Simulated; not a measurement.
## 2H-WTe2 bilayer (2H stacking) in a perpendicular field

Wanted: the out-of-plane response of the 2H-WTe2 bilayer (2H stacking). A positive field points along +c.

Program: an electronic-structure code. Level of theory: plane-wave DFT, PBEsol-D3(BJ), built-in PAW, in the first sound run; inputs show where later runs differ. Results are calculated unless marked as measured.

This is a report of a sequence of runs, with most program output left out.

## Step 1: The structure

The cell holds 6 atoms: 4 Te and 2 W. Its edges and angles: a = 3.550 Å, b = 3.550 Å, c = 53.567 Å, α = 90.0°, β = 90.0°, γ = 120.0°. Regions: layer 1: 2H-WTe2, 3 atoms (2 Te and 1 W); layer 2: 2H-WTe2, 3 atoms (2 Te and 1 W). Vacuum lies along c.

## Step 2: Relaxing the slab

The starting cell is a guess, so the in-plane lattice and the atoms are relaxed first, with the slab cut off from its images along the normal.

input.yaml reads:

```yaml
crystal:
  lattice:
    - [3.55, 0.0, 0.0]
    - [-1.775, 3.0743901834, 0.0]
    - [0.0, 0.0, 53.5672636854]
  atoms:
    - { symbol: Te, position: [0.3333333333, 0.6666666667, 0.3948306959] }
    - { symbol: W, position: [0.0, 0.0, 0.4320141506] }
    - { symbol: Te, position: [0.3333333333, 0.6666666667, 0.4691976053] }
    - { symbol: Te, position: [0.0, 0.0, 0.5308023947] }
    - { symbol: W, position: [0.3333333333, 0.6666666667, 0.5679858494] }
    - { symbol: Te, position: [0.0, 0.0, 0.6051693041] }
  periodic: [true, true, false]
kpoints:
  mp_grid: { grid: [12, 12, 1] }
hamiltonian:
  xc: pbesol
  dispersion: d3bj
scf:
  occupations: { method: fermi_dirac, width: 0.05 }
  convergence: { dr2_threshold: 1.0e-09 }
relax:
  f_tol: 0.004
  max_steps: 90
  cell: {}
output:
  write_potential: true
  write_density: true
  volumetric_format: npy
```

On the command line:

```
$ dft run input.yaml --threads 4 --pin off --max-ram 12288MiB --backend cpu --events-out ev --progress --plain --runs-dir out
```

The job ended after 51 s (4 threads of Intel Xeon Platinum 8488C (Sapphire Rapids), shared host; peak memory 1.4 GiB).

The steps of the relaxation:

```
step  energy less that of the first step (eV)  largest force component (eV/Å)  volume (Å³)
   1                                   0.0000                          2.4222       584.64
   2                                  -1.1266                          0.1941       570.37
   3                                  -1.2685                          0.0710       543.30
   4                                  -1.2906                          0.0419       554.84
   5                                  -1.2962                          0.0151       550.99
   6                                  -1.2965                          0.0025       550.05
  7*                                  -1.2945                          0.0025       550.05
```

Relaxation steps marked * repeat the geometry before them on a plane-wave basis chosen anew for their cell, so energy and pressure can jump there.

The run keeps the 12 symmetry operations that it works with, so distortions that break them were not tested.

```
cell as run  before  after  change
      a (Å)   3.550  3.443  -3.0 %
      b (Å)   3.550  3.443  -3.0 %
```

The atoms that moved most (Å, along periodic axes as changes of fractional coordinates times the final cell, across vacuum about the mean position):

```
atom     dx     dy      dz  length
 Te1  0.000  0.000   0.466   0.466
 Te6  0.000  0.000  -0.466   0.466
  W5  0.000  0.000  -0.298   0.298
  W2  0.000  0.000   0.298   0.298
 Te3  0.000  0.000   0.132   0.132
 Te4  0.000  0.000  -0.132   0.132
```

The relaxed structure:

```xyz
6
Lattice="3.4434 0.0000 0.0000 -1.7217 2.9821 0.0000 0.0000 0.0000 53.5673" Properties=species:S:1:pos:R:3
Te    0.0000    1.9880   21.6159
W     0.0000    0.0000   23.4394
Te    0.0000    1.9880   25.2659
Te    0.0000    0.0000   28.3013
W     0.0000    1.9880   30.1278
Te    0.0000    0.0000   31.9514
```

The lattice constant a goes from 3.550 to 3.443 Å.

## Step 3: Atoms held, field 0, start network

A sawtooth potential applies the field, turning back in the middle of the vacuum. With the dipole correction the typed value is the field outside the slab. The induced dipole is small, so the SCF threshold is tight.

The cell differs from the one that the last finished run ended in (c 53.567 → 28.335 Å).

input.yaml reads:

```yaml
crystal:
  lattice:
    - [3.4433906198, 0.0, 0.0]
    - [-1.7216953099, 2.9820637519, 0.0]
    - [0.0, 0.0, 28.3354826351]
  atoms:
    - { symbol: Te, position: [0.3333333333, 0.6666666667, 0.3176229647] }
    - { symbol: W, position: [0.0, 0.0, 0.3819785492] }
    - { symbol: Te, position: [0.3333333333, 0.6666666667, 0.4464385983] }
    - { symbol: Te, position: [0.0, 0.0, 0.5535614017] }
    - { symbol: W, position: [0.3333333333, 0.6666666667, 0.6180214508] }
    - { symbol: Te, position: [0.0, 0.0, 0.6823770353] }
kpoints:
  mp_grid: { grid: [18, 18, 1] }
  band_path:
    path: [[0, 0, 0], [0.5, 0, 0], [0.33333333, 0.33333333, 0], [0, 0, 0]]
    npoints: 16
hamiltonian:
  xc: pbesol
  dispersion: d3bj
scf:
  occupations: { method: fermi_dirac, width: 0.05 }
  convergence: { dr2_threshold: 1.0e-10 }
efield:
  axis: 3
  dipole_correction: true
  ramp_position: 0.97
  ramp_width: 0.06
  amplitude: 0
output:
  dos: { projected: true, e_range: [-6, 5] }
  bader: true
  write_potential: true
  write_density: true
  volumetric_format: npy
  elf: true
```

Elapsed: 28 s, on 4 threads; peak memory 1.1 GiB.

This step gave:

```
dipole along the normal            : 1.42e-6 e·Å
gap along the path                 : 0.8276 eV
smallest direct gap along the path : 1.289 eV
ionisation energy, upper face      : 4.541 eV
electron affinity, upper face      : 3.714 eV
gap, the smaller of path and mesh  : 0.8276 eV
```

Running mean over a fixed 2.5 Å (it still follows the layers) of the planar mean; the ramp of the sawtooth is left out. The electron's electrostatic potential energy less the Fermi level by z:

```
z (Å)  electron's electrostatic potential energy less the Fermi level (eV)
    4                                                                 4.14
    5                                                                 4.13
    6                                                                 4.06
    7                                                                 2.92
    8                                                                0.347
    9                                                                -3.27
   10                                                                -7.69
   11                                                                -9.18
   12                                                                -6.32
   13                                                                -2.04
   14                                                                -1.10
   15                                                                -1.05
   16                                                                -4.80
   17                                                                -8.66
   18                                                                -8.72
   19                                                                -4.90
   20                                                               -0.733
   21                                                                 1.83
   22                                                                 3.95
   23                                                                 4.12
   24                                                                 4.14
   25                                                                 4.14
```

The density of states has structure finer than the step of the table below, so its rows give means over 0.2 eV, whole bins alone (the curve runs from -6 to 2.41 eV). Peaks (eV: height): -4.59: 10.1, -4.21: 9.95, -2.50: 8.95, -1.09: 20.2, 1.50: 11.0, 1.61: 10.5, 1.69: 11.7.

The density of states by energy, zero at the Fermi level of the run, which the smearing sets inside the gap; means over each step:

energy (eV), density of states (states/eV a cell) and a bar:
```
     -5.8        5.1 #################
     -5.6        5.2 #################
     -5.4        3.6 ############
     -5.2        3.4 ###########
     -5.0        2.1 #######
     -4.8        1.7 ######
     -4.6        7.2 ########################
     -4.4        2.6 #########
     -4.2        5.9 ####################
     -4.0        4.8 ################
     -3.8        3.7 ############
     -3.6        4.6 ###############
     -3.4        4.3 ##############
     -3.2        4.6 ###############
     -3.0        4.7 ###############
     -2.8        3.9 #############
     -2.6        6.7 ######################
     -2.4        7.3 ########################
     -2.2        6.6 ######################
     -2.0        7.2 ########################
     -1.8        6.3 #####################
     -1.6        3.8 #############
     -1.4        5.2 #################
     -1.2        5.1 #################
     -1.0        6.9 #######################
     -0.8        3.9 #############
     -0.6        1.0 ###
     -0.4        0.2 #
     -0.2        0.0 
      0.0        0.0 
      0.2        0.0 
      0.4        0.3 #
      0.6        1.4 ####
      0.8        2.5 ########
      1.0        4.2 ##############
      1.2        5.6 ##################
      1.4        6.5 #####################
      1.6        9.1 ##############################
      1.8        8.9 #############################
      2.0        4.6 ###############
      2.2        6.2 ####################
```

Projected DOS per atom over height of the atomic layer and energy from the Fermi level. Layers: Te W Te Te W Te from below.

Ten even steps from '0' (0.00 states/eV) to '9' (2.71 states/eV), each cell a mean:
```
142241
271172
291192
161161
020020
000000
000000
000000
131131
262262
241142
363363
443344
232232
232232
222222
222222
322223
223322
111111
212212
223322
```
Columns: height of the atomic layer (Å) from 9 to 19.3 (not evenly spaced); rows upwards: energy from the Fermi level (eV) from -5.96 to 2.41.

The electronic bands at the labelled points (eV, zero at the Fermi level of the run, which the smearing sets inside the gap):

```
  point  band 43  band 44  band 45  band 46  band 47  band 48  band 49  band 50
      Γ    -1.35    -1.31    -1.31    -0.41     2.71     2.71     2.88     2.88
halfway    -1.66    -1.60    -1.52    -1.50     0.95     1.29     1.70     1.93
      M    -1.71    -1.65    -1.04    -0.75     1.45     1.47     1.48     1.81
halfway    -2.65    -2.41    -1.06    -0.77     1.23     1.33     1.57     1.95
      K    -2.57    -2.57    -0.77    -0.49     0.80     0.80     0.93     1.74
halfway    -1.71    -1.63    -1.22    -1.07     0.52     1.01     1.47     1.61
      Γ    -1.35    -1.31    -1.31    -0.41     2.71     2.71     2.88     2.88
```

Valence density in the ca plane at fractional y = 0.667, with atoms of Te and W within 0.2 Å of it. It is the smooth field of the valence electrons, not physical close to the nuclei.

Ten steps, logarithmic in the rise over the least value, from '0' (0 e/Å³) to '9' (15 e/Å³), each cell a mean:
```
00000000000000000011222233222211100122332222
00000000000000000011112233221111000123332211
00000000000000000112222222222222110122222222
00000000000000001234433222223443211111222345
00000000000000001357863221235786321001122467
00000000000000002379984211237998421001113577
00000000000000002369974211236997421001123577
00000000000000001246643222234664311011222356
00000000000000000123332222222332210112222233
```
Columns run along c (16.0 Å, from fractional 0.07 to 0.63 of the cell), rows up along a (3.4 Å). Atoms in or near the plane, at fractional coordinates: Te at (0.32, 0.33), Te at (0.45, 0.33), W at (0.62, 0.33).

Electrostatic potential energy in the ca plane at fractional y = 0.667, with atoms of Te and W within 0.2 Å of it. With pseudopotentials it is smooth inside the atoms' cores, unlike the true potential.

Ten even steps from '0' (-17 eV) to '9' (21 eV), each cell a mean:
```
66666666666666666665555432355555666643124555
66666666666666666666655422355666666542124566
66666666666666666654455433455445566654334544
66666666666666666420014555542001456665555310
66666666666666665227831455521784156666654000
66666666666666665159980456515998146666653000
66666666666666665149960456513997146666653000
66666666666666666312302555530231256665554200
66666666666666666542234444454223566654445432
```
Columns run along c (16.0 Å, from fractional 0.07 to 0.63 of the cell; values clipped at the 3rd and 97th percentile), rows up along a (3.4 Å). Atoms in or near the plane, at fractional coordinates: Te at (0.32, 0.33), Te at (0.45, 0.33), W at (0.62, 0.33).

ELF in the ca plane at fractional y = 0.667, with atoms of Te and W within 0.2 Å of it. It is the smooth field of the valence electrons, not physical close to the nuclei.

Values, 5 rows by 16 columns, each cell a mean:
```
0.00 0.00 0.00 0.00 0.00 0.05 0.21 0.35 0.22 0.22 0.33 0.24 0.22 0.58 0.51 0.39
0.00 0.00 0.00 0.00 0.02 0.25 0.51 0.49 0.34 0.26 0.49 0.47 0.22 0.52 0.53 0.30
0.00 0.00 0.00 0.01 0.15 0.70 0.59 0.22 0.42 0.34 0.30 0.40 0.37 0.20 0.34 0.53
0.00 0.00 0.00 0.01 0.19 0.75 0.52 0.12 0.38 0.33 0.20 0.30 0.41 0.12 0.28 0.48
0.00 0.00 0.00 0.00 0.06 0.46 0.64 0.46 0.41 0.31 0.49 0.54 0.27 0.41 0.48 0.37
```
Columns run along c (16.0 Å, from fractional 0.07 to 0.63 of the cell), rows up along a (3.4 Å). Atoms in or near the plane, at fractional coordinates: Te at (0.32, 0.33), Te at (0.45, 0.33), W at (0.62, 0.33).

The gap is 0.83 eV, with the valence edge 4.54 eV and the conduction edge 3.71 eV under the upper vacuum level. Spin-orbit coupling, left out in this run, matters for the bands of elements this heavy.

## Step 4: Atoms held, field 0.05 V/Å

Edit input.yaml of step 3 so:

```diff
@@ -28,6 +28,4 @@
   ramp_width: 0.06
-  amplitude: 0
+  amplitude: 0.05
 output:
-  dos: { projected: true, e_range: [-6, 5] }
-  bader: true
   write_potential: true
@@ -35,2 +33 @@
   volumetric_format: npy
-  elf: true
```

The job ended after 18 s (4 threads; peak memory 1.1 GiB; 71 s of CPU time).

The dipole is 0.0357 e·Å, and the gap 0.827 eV.

## Step 5: Single point, field -0.05 V/Å

Edit input.yaml of step 4 so:

```diff
@@ -28,3 +28,3 @@
   ramp_width: 0.06
-  amplitude: 0.05
+  amplitude: -0.05
 output:
```

It took 18 s on 4 threads; peak memory 1.1 GiB.

The dipole is -0.0357 e·Å, and the gap 0.827 eV.

## Step 6: Single point, field 0.1 V/Å

Edit input.yaml of step 5 so:

```diff
@@ -26,5 +26,5 @@
   dipole_correction: true
-  ramp_position: 0.97
-  ramp_width: 0.06
-  amplitude: -0.05
+  ramp_position: 0.9675
+  ramp_width: 0.0649
+  amplitude: 0.1
 output:
```

Run time: 19 s. Hardware: 4 threads; peak memory 1.1 GiB; 74 s of CPU time.

The dipole is 0.0713 e·Å, and the gap 0.826 eV.

## Step 7: Atoms held, field 0.2 V/Å

Edit input.yaml of step 6 so:

```diff
@@ -28,3 +28,3 @@
   ramp_width: 0.0649
-  amplitude: 0.1
+  amplitude: 0.2
 output:
```

It took 19 s on 4 threads; peak memory 1.1 GiB; 75 s of CPU time.

The dipole is 0.143 e·Å, and the gap 0.822 eV.

## Step 8: Single point, field 0.3 V/Å

Edit input.yaml of step 7 so:

```diff
@@ -26,6 +26,8 @@
   dipole_correction: true
-  ramp_position: 0.9675
-  ramp_width: 0.0649
-  amplitude: 0.2
+  ramp_position: 0.965
+  ramp_width: 0.07
+  amplitude: 0.3
 output:
+  dos: { projected: true, e_range: [-6, 5] }
+  bader: true
   write_potential: true
@@ -33 +35,2 @@
   volumetric_format: npy
+  elf: true
```

It took 29 s on 4 threads; peak memory 1.1 GiB; 1.9 min of CPU time.

The dipole is 0.214 e·Å, and the gap 0.816 eV.

## Step 9: Response, atoms held

This step: plane-wave DFT, PBEsol-D3(BJ), built-in PAW; response to a field along the normal, atoms held.

The dipoles give the slope, and the difference of two potentials shows where the field is screened.

This step gave:

```
equivalent conductor thickness p/(ε₀AE) : 12.57 Å
distance between the outer atoms        : 10.34 Å
```

Table of dipole of the cell by applied field:

```
applied field (V/Å)  dipole of the cell (e·Å)
             -0.050                   -0.0357
              0.000                    1.4e-6
              0.050                    0.0357
              0.100                    0.0713
              0.200                     0.143
              0.300                     0.214
```

Local field over the applied field, running mean. From the potentials at -0.05 and 0.05 V/Å; running mean over 2.5 Å. Local field over applied field against z:

z (Å), local field over applied field and a bar:
```
        5      0.991 ##############################
        6      0.935 ############################
        7      0.710 #####################
        8      0.367 ##########
        9      0.098 ##
       10      0.035 
       11      0.029 
       12      0.035 
       13      0.089 ##
       14      0.142 ####
       15      0.114 ###
       16      0.045 
       17      0.030 
       18      0.031 
       19      0.061 #
       20      0.258 #######
       21      0.597 ##################
       22      0.885 ##########################
       23      0.982 ##############################
       24      0.998 ##############################
```

Electrons, planar mean, per unit field. Table of induced electron density by z:

z (Å), induced electron density (e/Å³ per V/Å) and a bar from the least value:
```
      4.5    0.00001 ###############
      5.0    0.00004 ################
      5.5    0.00012 ################
      6.0    0.00032 #################
      6.5    0.00081 ###################
      7.0    0.00186 ########################
      7.5    0.00319 ##############################
      8.0    0.00290 #############################
      8.5    0.00086 ###################
      9.0    0.00069 ###################
      9.5    0.00028 #################
     10.0   -0.00048 #############
     10.5   -0.00019 ##############
     11.0    0.00028 #################
     11.5    0.00028 #################
     12.0   -0.00003 ###############
     12.5   -0.00033 ##############
     13.0   -0.00065 ############
     13.5   -0.00087 ###########
     14.0   -0.00044 #############
     14.5    0.00077 ###################
     15.0    0.00070 ###################
     15.5    0.00068 ##################
     16.0    0.00017 ################
     16.5   -0.00014 ###############
     17.0   -0.00018 ###############
     17.5   -0.00025 ##############
     18.0    0.00039 #################
     18.5    0.00021 ################
     19.0   -0.00031 ##############
     19.5   -0.00081 ############
     20.0   -0.00133 #########
     20.5   -0.00335 
     21.0   -0.00280 ###
     21.5   -0.00145 #########
     22.0   -0.00060 #############
     22.5   -0.00023 ##############
     23.0   -0.00009 ###############
     23.5   -0.00003 ###############
     24.0   -0.00001 ###############
```

The smaller of the gaps on the path and on the k-mesh, counted as 0 under 0.03 eV. The gap by applied field:

```
applied field (V/Å)  gap (eV)
             -0.050     0.827
              0.000     0.828
              0.050     0.827
              0.100     0.826
              0.200     0.823
              0.300     0.816
```

By hand: between -0.05 and 0.05 V/Å the dipole changes by 0.07132 e·Å, a slope of 0.7132 e·Å²/V. A perfect conductor of thickness t has p = ε₀AEt, so t = 180.95 × 0.7132 / 10.268 = 12.57 Å (e/ε₀ = 180.95 V·Å, A in Å²).

The induced dipole is that of a conductor 12.57 Å thick.

## Step 10: Relaxing in the field, field 0.1 V/Å

This step: plane-wave DFT, PBEsol-D3(BJ), built-in PAW.

Now the atoms may follow the field. A weak field makes forces of meV/Å to tens of meV/Å, so the force tolerance is set well below the usual one.

input.yaml, the sections that differ from step 8:

```yaml
kpoints:
  mp_grid: { grid: [12, 12, 1] }
efield:
  axis: 3
  dipole_correction: true
  ramp_position: 0.9675
  ramp_width: 0.0649
  amplitude: 0.1
relax:
  f_tol: 0.001
  max_steps: 60
output:
  write_potential: true
  write_density: true
  volumetric_format: npy
# crystal, hamiltonian, scf: as in step 8
```

The job ended after 25 s (4 threads; peak memory 0.86 GiB; 97 s of CPU time).

Hardly anything moved in the relaxation; the energy changed by under 0.2 meV an atom.

This step gave:

```yaml
dipole_along_the_normal: 0.07148 e·Å
```

The relaxation took 6 steps and lowered the energy by 1.3e-5 eV; the largest force on the free atoms ends at 5.3e-4 eV/Å.

The dipole is 0.0715 e·Å, and the gap on the mesh 0.922 eV.

(Part 1 of 2 ends here.)

[Logs are printed without paths, hosts, clocks, repeated set-up lines and the standing remarks that a program may print on its own settings, such as how far it seeks lower states.]

[Hosts, paths, dates, database ids (printed as entryN), source tags and the programs' standing remarks are cut or masked in the printed files.]

[Maps of the electrostatic potential energy from the program leave out the sawtooth potential of an applied field or a dipole correction, so their vacuum need not be flat; planar profiles and work functions include it.]

[The density of states shown here was stored with 400 of the rows of the run's finer table, so its peaks can read low, often by over a quarter, or be missed, and its means over a window can be off by a tenth or more.]
